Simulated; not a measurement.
## Quasiparticle gap of CaI2 (2H monolayer)

Wanted: the fundamental gap of CaI2 (2H monolayer) with a many-body correction, and what it costs.

Main program and level: unnamed code; PBE, then G0W0 on it, plane waves, PAW.

This is a report of a sequence of runs, with most program output left out.

### Step 1. Set-up

The cell holds 3 atoms: 1 Ca and 2 I. Its edges and angles: a = 4.078 Å, b = 4.078 Å, c = 35.200 Å, α = 90.0°, β = 90.0°, γ = 120.0°. Vacuum lies along c.

The start is a generated structure, not a measured one. Spin-orbit coupling is left out unless a step names it. The default PAW set here is soft_2. Its files were made with PBE. The Coulomb interaction is cut off across the vacuum.

### Step 2. Relaxation

Gaps follow bond lengths, so the structure is brought to rest first.

This step: DFT, PBE, plane waves, PAW.

Contents of input.yaml:

```yaml
crystal:
  lattice:
    - [4.07751534, 0.0, 0.0]
    - [-2.03875767, 3.5312318688, 0.0]
    - [0.0, 0.0, 35.2]
  atoms:
    - { symbol: Ca, position: [0.3333333333, 0.6666666667, 0.5] }
    - { symbol: I, position: [0.6666666667, 0.3333333333, 0.5565510807] }
    - { symbol: I, position: [0.6666666667, 0.3333333333, 0.4434489193] }
  periodic: [true, true, false]
kpoints:
  mp_grid: { grid: [6, 6, 1] }
hamiltonian:
  xc: pbe
scf:
  occupations: { method: fermi_dirac, width: 0.02 }
relax:
  f_tol: 0.01
  max_steps: 100
  cell: {}
output:
  write_density: true
  write_potential: true
  elf: true
  volumetric_format: npy
```

Started as:

```sh
> dft run input.yaml --threads 4 --pin off --max-ram 13824MiB --backend cpu --events-out ev --progress --plain --runs-dir out
```

Run time: 17 s. Hardware: 4 threads of Arm Neoverse V1, shared host; peak memory 0.83 GiB.

Step by step:

| step | energy less that of the first step (eV) | largest force component (eV/Å) | volume (Å³) |
| --- | --- | --- | --- |
| 1 | 0.0000 | 0.1642 | 506.83 |
| 2 | -0.1427 | 0.1061 | 543.50 |
| 3 | -0.1882 | 0.0551 | 575.00 |
| 4 | -0.1879 | 0.1162 | 587.16 |
| 5 | -0.1906 | 0.0058 | 580.96 |
| 6 | -0.1908 | 0.0008 | 583.99 |
| 7* | -0.1921 | 0.0008 | 583.99 |

Relaxation steps marked * repeat the geometry before them on a plane-wave basis chosen anew for their cell, so energy and pressure can jump there. Relaxation step 4 was tried and not accepted.

Forces are held to the 12 operations that the run works with; a distortion that breaks them can't arise in this run.

```
cell as run  before  after  change
      a (Å)   4.078  4.377  +7.3 %
      b (Å)   4.078  4.377  +7.3 %
```

The atoms that moved most (Å, along periodic axes as changes of fractional coordinates times the final cell, across vacuum about the mean position):

| atom | dx | dy | dz | length |
| --- | --- | --- | --- | --- |
| I3 | 0.000 | 0.000 | 0.045 | 0.045 |
| I2 | 0.000 | 0.000 | -0.045 | 0.045 |

Final coordinates:

```xyz
3
Lattice="4.3769 0.0000 0.0000 -2.1884 3.7905 0.0000 0.0000 0.0000 35.2000" Properties=species:S:1:pos:R:3
Ca    0.0000    2.5270   17.6000
I     2.1884    1.2635   19.5456
I     2.1884    1.2635   15.6544
```

### Step 3. The PBE band structure

The cheap functional maps the bands first; the places of the edges decide which points the dearer methods must see.

The cell differs from the one that the last finished run ended in (c 35.200 → 31.000 Å).

Contents of input.yaml:

```yaml
crystal:
  lattice:
    - [4.3768936051, 0.0, 0.0]
    - [-2.1884468026, 3.7905010517, 0.0]
    - [0.0, 0.0, 31.0]
  atoms:
    - { symbol: Ca, position: [0.3333333333, 0.6666666667, 0.5] }
    - { symbol: I, position: [0.6666666667, 0.3333333333, 0.5627600542] }
    - { symbol: I, position: [0.6666666667, 0.3333333333, 0.4372399458] }
  periodic: [true, true, false]
kpoints:
  mp_grid: { grid: [6, 6, 1] }
  band_path:
    path:
      - [0, 0, 0]
      - [0.5, 0, 0]
      - [0.3333333333333, 0.3333333333333, 0]
      - [0, 0, 0]
    npoints: 10
hamiltonian:
  xc: pbe
scf:
  occupations: { method: fermi_dirac, width: 0.02 }
  n_extra_bands: 5
output:
  eigenvalues: true
  forces: true
  stress: true
  write_density: true
  write_potential: true
  elf: true
  volumetric_format: npy
```

It took 8.1 s on 4 threads; peak memory 0.8 GiB.

Numbers from this step:

```
filled bands                    : 22
gap                             : 3.319 eV
valence top at                  : Γ
conduction bottom at            : M
least direct gap                : 3.488 eV
cell height                     : 31 Å
thickness between outer atoms   : 3.891 Å
ionisation potential (top face) : 6.727 eV
electron affinity (top face)    : 3.407 eV
```

The gap is indirect, with the least direct gap 0.17 eV higher.

The electronic bands at the labelled points (eV, zero at the top of the highest nominally filled band):

```csv
point,band 19,band 20,band 21,band 22,band 23,band 24,band 25,band 26
Γ,-0.31,-0.31,0.00,0.00,4.18,4.34,4.84,4.84
halfway,-0.98,-0.44,-0.31,-0.25,3.71,5.00,5.07,5.08
M,-1.59,-0.57,-0.56,-0.17,3.32,5.27,5.50,5.55
halfway,-1.56,-0.99,-0.85,-0.16,3.62,5.27,5.55,5.61
K,-1.53,-1.48,-1.19,-0.16,3.94,4.94,5.57,5.71
halfway,-1.10,-0.62,-0.51,-0.21,3.72,4.92,5.11,5.32
Γ,-0.31,-0.31,0.00,0.00,4.18,4.34,4.84,4.84
```

ELF in the ca plane at fractional y = 0.333, with atoms of I within 0.2 Å of it. It is the smooth field of the valence electrons, not physical close to the nuclei.

Ten even steps from '0' (0.00) to '9' (0.81), each cell a mean:
```
00000000000001358998999510279989987421000000
00000000000012589987789731488777899742000000
00000000000013699864468831587535799852100000
00000000000014799853347731586333699863100000
00000000000014699853357731587433799853100000
00000000000013689976678831588666899752000000
00000000000002468988899621389888998531000000
00000000000000136788987300148988875310000000
00000000000000001234442000013444321000000000
00000000000000000000110000000110000000000000
00000000000000000112221000001222100000000000
00000000000000023567774100026777643100000000
```
Columns run along c (16.0 Å, from fractional 0.21 to 0.73 of the cell), rows up along a (4.4 Å). Atoms in or near the plane, at fractional coordinates: I at (0.56, 0.67), I at (0.44, 0.67).

Valence density in the ca plane at fractional y = 0.333, with atoms of I within 0.2 Å of it. It is the smooth field of the valence electrons, not physical close to the nuclei.

Ten steps, logarithmic in the rise over the least value, from '0' (0 e/Å³) to '9' (16 e/Å³), each cell a mean:
```
00000000000000000122221100012222110000000000
00000000000000001234432100123444321000000000
00000000000000002368853210124787421000000000
00000000000000012479973211125899631000000000
00000000000000002379963210124898531000000000
00000000000000001346643110123565421000000000
00000000000000001123322100012333210000000000
00000000000000000011111000011111100000000000
00000000000000000000000000000000000000000000
00000000000000000000000000000000000000000000
00000000000000000000000000000000000000000000
00000000000000000011110000001111000000000000
```
Columns run along c (16.0 Å, from fractional 0.21 to 0.73 of the cell), rows up along a (4.4 Å). Atoms in or near the plane, at fractional coordinates: I at (0.56, 0.67), I at (0.44, 0.67).

### Step 4. G0W0 on the 6×6×1 mesh

Now the one-shot GW correction: screening in the RPA, then the self-energy of the levels asked for.

This step: G0W0 on PBE, plane waves, PAW.

input.yaml, the sections that differ from step 3:

```yaml
kpoints:
  mp_grid: { grid: [6, 6, 1] }
scf:
  occupations: { method: fixed }
  convergence: { dr2_threshold: 1.0e-10 }
gw:
  n_empty_bands: 683
  ecut_chi: 70.0
  qp_bands: [v2, c2]
  qp_kpoints: band_edges
  screening: { model: contour_deformation }
# crystal, hamiltonian: as in step 3
# output: removed
```

It took 14 min on 4 threads; peak memory 9.4 GiB.

Numbers from this step:

```yaml
bands_summed: 705
plane_waves_in_the_screening_matrix: 625
q_points_in_the_mesh: 36
g0w0_gap_on_the_mesh: 5.982 eV
k_of_the_valence_top: 0, 0, 0
k_of_the_conduction_bottom: 0, -0.5, 0
starting_gap_on_the_mesh: 3.319 eV
z_at_the_valence_top: 0.7978
z_at_the_conduction_bottom: 0.8112
least_direct_g0w0_gap_on_the_computed_points: 6.242 eV
```

The gap on the mesh goes from 3.32 eV to 5.98 eV, a correction of +2.66 eV. Between the two edge states, bare exchange in place of the xc potential would open the gap by 7.60 eV, and correlation takes back 4.93 eV.

Limits: finite bands, cutoff and mesh; coarse mesh for a sheet; no spin-orbit coupling. v1 is the top filled band, c1 the lowest empty one. The levels before and after the correction (eV, zero at the valence-band top of each column):

```
           conduction bottom  valence top
Kohn-Sham               3.32         0.00
     G0W0               5.98         0.00
```

```
                   level  occupation  energy (eV)
Kohn-Sham        Γ v2-v1           2        0.000
Kohn-Sham           Γ c1           0        4.185
Kohn-Sham           Γ c2           0        4.337
Kohn-Sham  (0 -0.5 0) v2           2       -0.560
Kohn-Sham  (0 -0.5 0) v1           2       -0.168
Kohn-Sham  (0 -0.5 0) c1           0        3.319
Kohn-Sham  (0 -0.5 0) c2           0        5.273
     G0W0        Γ v2-v1           2        0.000
     G0W0           Γ c1           0        6.322
     G0W0           Γ c2           0        7.505
     G0W0  (0 -0.5 0) v2           2       -0.676
     G0W0  (0 -0.5 0) v1           2       -0.260
     G0W0  (0 -0.5 0) c1           0        5.982
     G0W0  (0 -0.5 0) c2           0        8.448
```

How the two edges are built up, in eV (the quasiparticle level is the starting level plus Σx plus Σc less Vxc):

| run | edge | start | Σx | Σc | Vxc | Z | QP |
| --- | --- | --- | --- | --- | --- | --- | --- |
| G0W0 | valence top | -6.73 | -17.41 | 1.38 | -14.67 | 0.80 | -8.09 |
| G0W0 | conduction bottom | -3.41 | -5.28 | -3.56 | -10.14 | 0.81 | -2.10 |

### Step 5. What spin-orbit coupling does to the gap

The many-body steps leave out spin-orbit coupling, so its effect is taken from a two-component run, with twice the bands.

This step: DFT, PBE with spin-orbit coupling, plane waves, PAW.

input.yaml, the sections that differ from step 4:

```yaml
kpoints:
  mp_grid: { grid: [6, 6, 1] }
  band_path:
    path:
      - [0, 0, 0]
      - [0.5, 0, 0]
      - [0.3333333333333, 0.3333333333333, 0]
      - [0, 0, 0]
    npoints: 10
scf:
  occupations: { method: fixed }
  n_extra_bands: 10
magnetization:
  noncollinear: true
  spin_orbit: true
output:
  eigenvalues: true
  forces: true
  stress: true
# crystal, hamiltonian: as in step 4
# gw: removed
```

Elapsed: 57 s, on 4 threads; peak memory 2.1 GiB; 3.8 min of CPU time.

Numbers from this step:

```
filled bands                    : 44
gap                             : 2.987 eV
valence top at                  : Γ
conduction bottom at            : M
least direct gap                : 3.319 eV
cell height                     : 31 Å
thickness between outer atoms   : 3.891 Å
ionisation potential (top face) : 6.384 eV
electron affinity (top face)    : 3.397 eV
```

The gap stands −0.33 eV against PBE.

With spin-orbit coupling the PBE gap goes from 3.319 eV to 2.987 eV, a change of −0.333 eV, read at the same corners and edge points and on the mesh. Added to the G0W0 gap, 5.982 eV, it gives 5.649 eV.

### Step 6. Outcome

| Item | Value |
| --- | --- |
| PBE gap | 3.32 eV, indirect |
| G0W0 gap on the mesh | 5.98 eV, from k = Γ to k = (0.000, -0.500, 0.000) |
| with the spin-orbit change | 5.65 eV |
| GW settings | 6×6×1 mesh, 683 empty bands, screening to 70 eV |
| known limits | not at the basis limit; coarse mesh for a sheet |

In words: The correction moves the gap on the mesh from 3.32 eV to 5.98 eV (+2.66 eV): the valence edge shifts by −1.36 eV and the conduction edge by +1.30 eV on the run's own scale; in a sheet such absolute shifts are far from their band limit. Z is 0.80 and 0.81 at the edges, as usual for well-defined quasiparticles. The GW step took 14 min, about 104 times the 8.1 s of the PBE step. The run is at finite bands, cutoff and mesh; with a second rung (339 bands and 42 eV gave 5.81 eV, 705 bands and 70 eV 5.98 eV), a line in one over the bands estimates the limit at 6.14 eV on this mesh. The mesh in the plane is coarse for a sheet; gap and any exciton binding can still move on denser ones.

[Paths, hosts, dates, memory and timing lines, banners, echoed tables and standing remarks are left out of the program output.]

[Logs are printed without paths, hosts, clocks, repeated set-up lines and the standing remarks that a program may print on its own settings, such as how far it seeks lower states.]

[Runs of the session that timed out or met a known fault of the program may be left out.]

[Cells called generated may have been cut or substituted from an entry of the Crystallography Open Database or the Materials Project.]

[Hosts, paths, dates, database ids (printed as entryN), source tags and the programs' standing remarks are cut or masked in the printed files.]
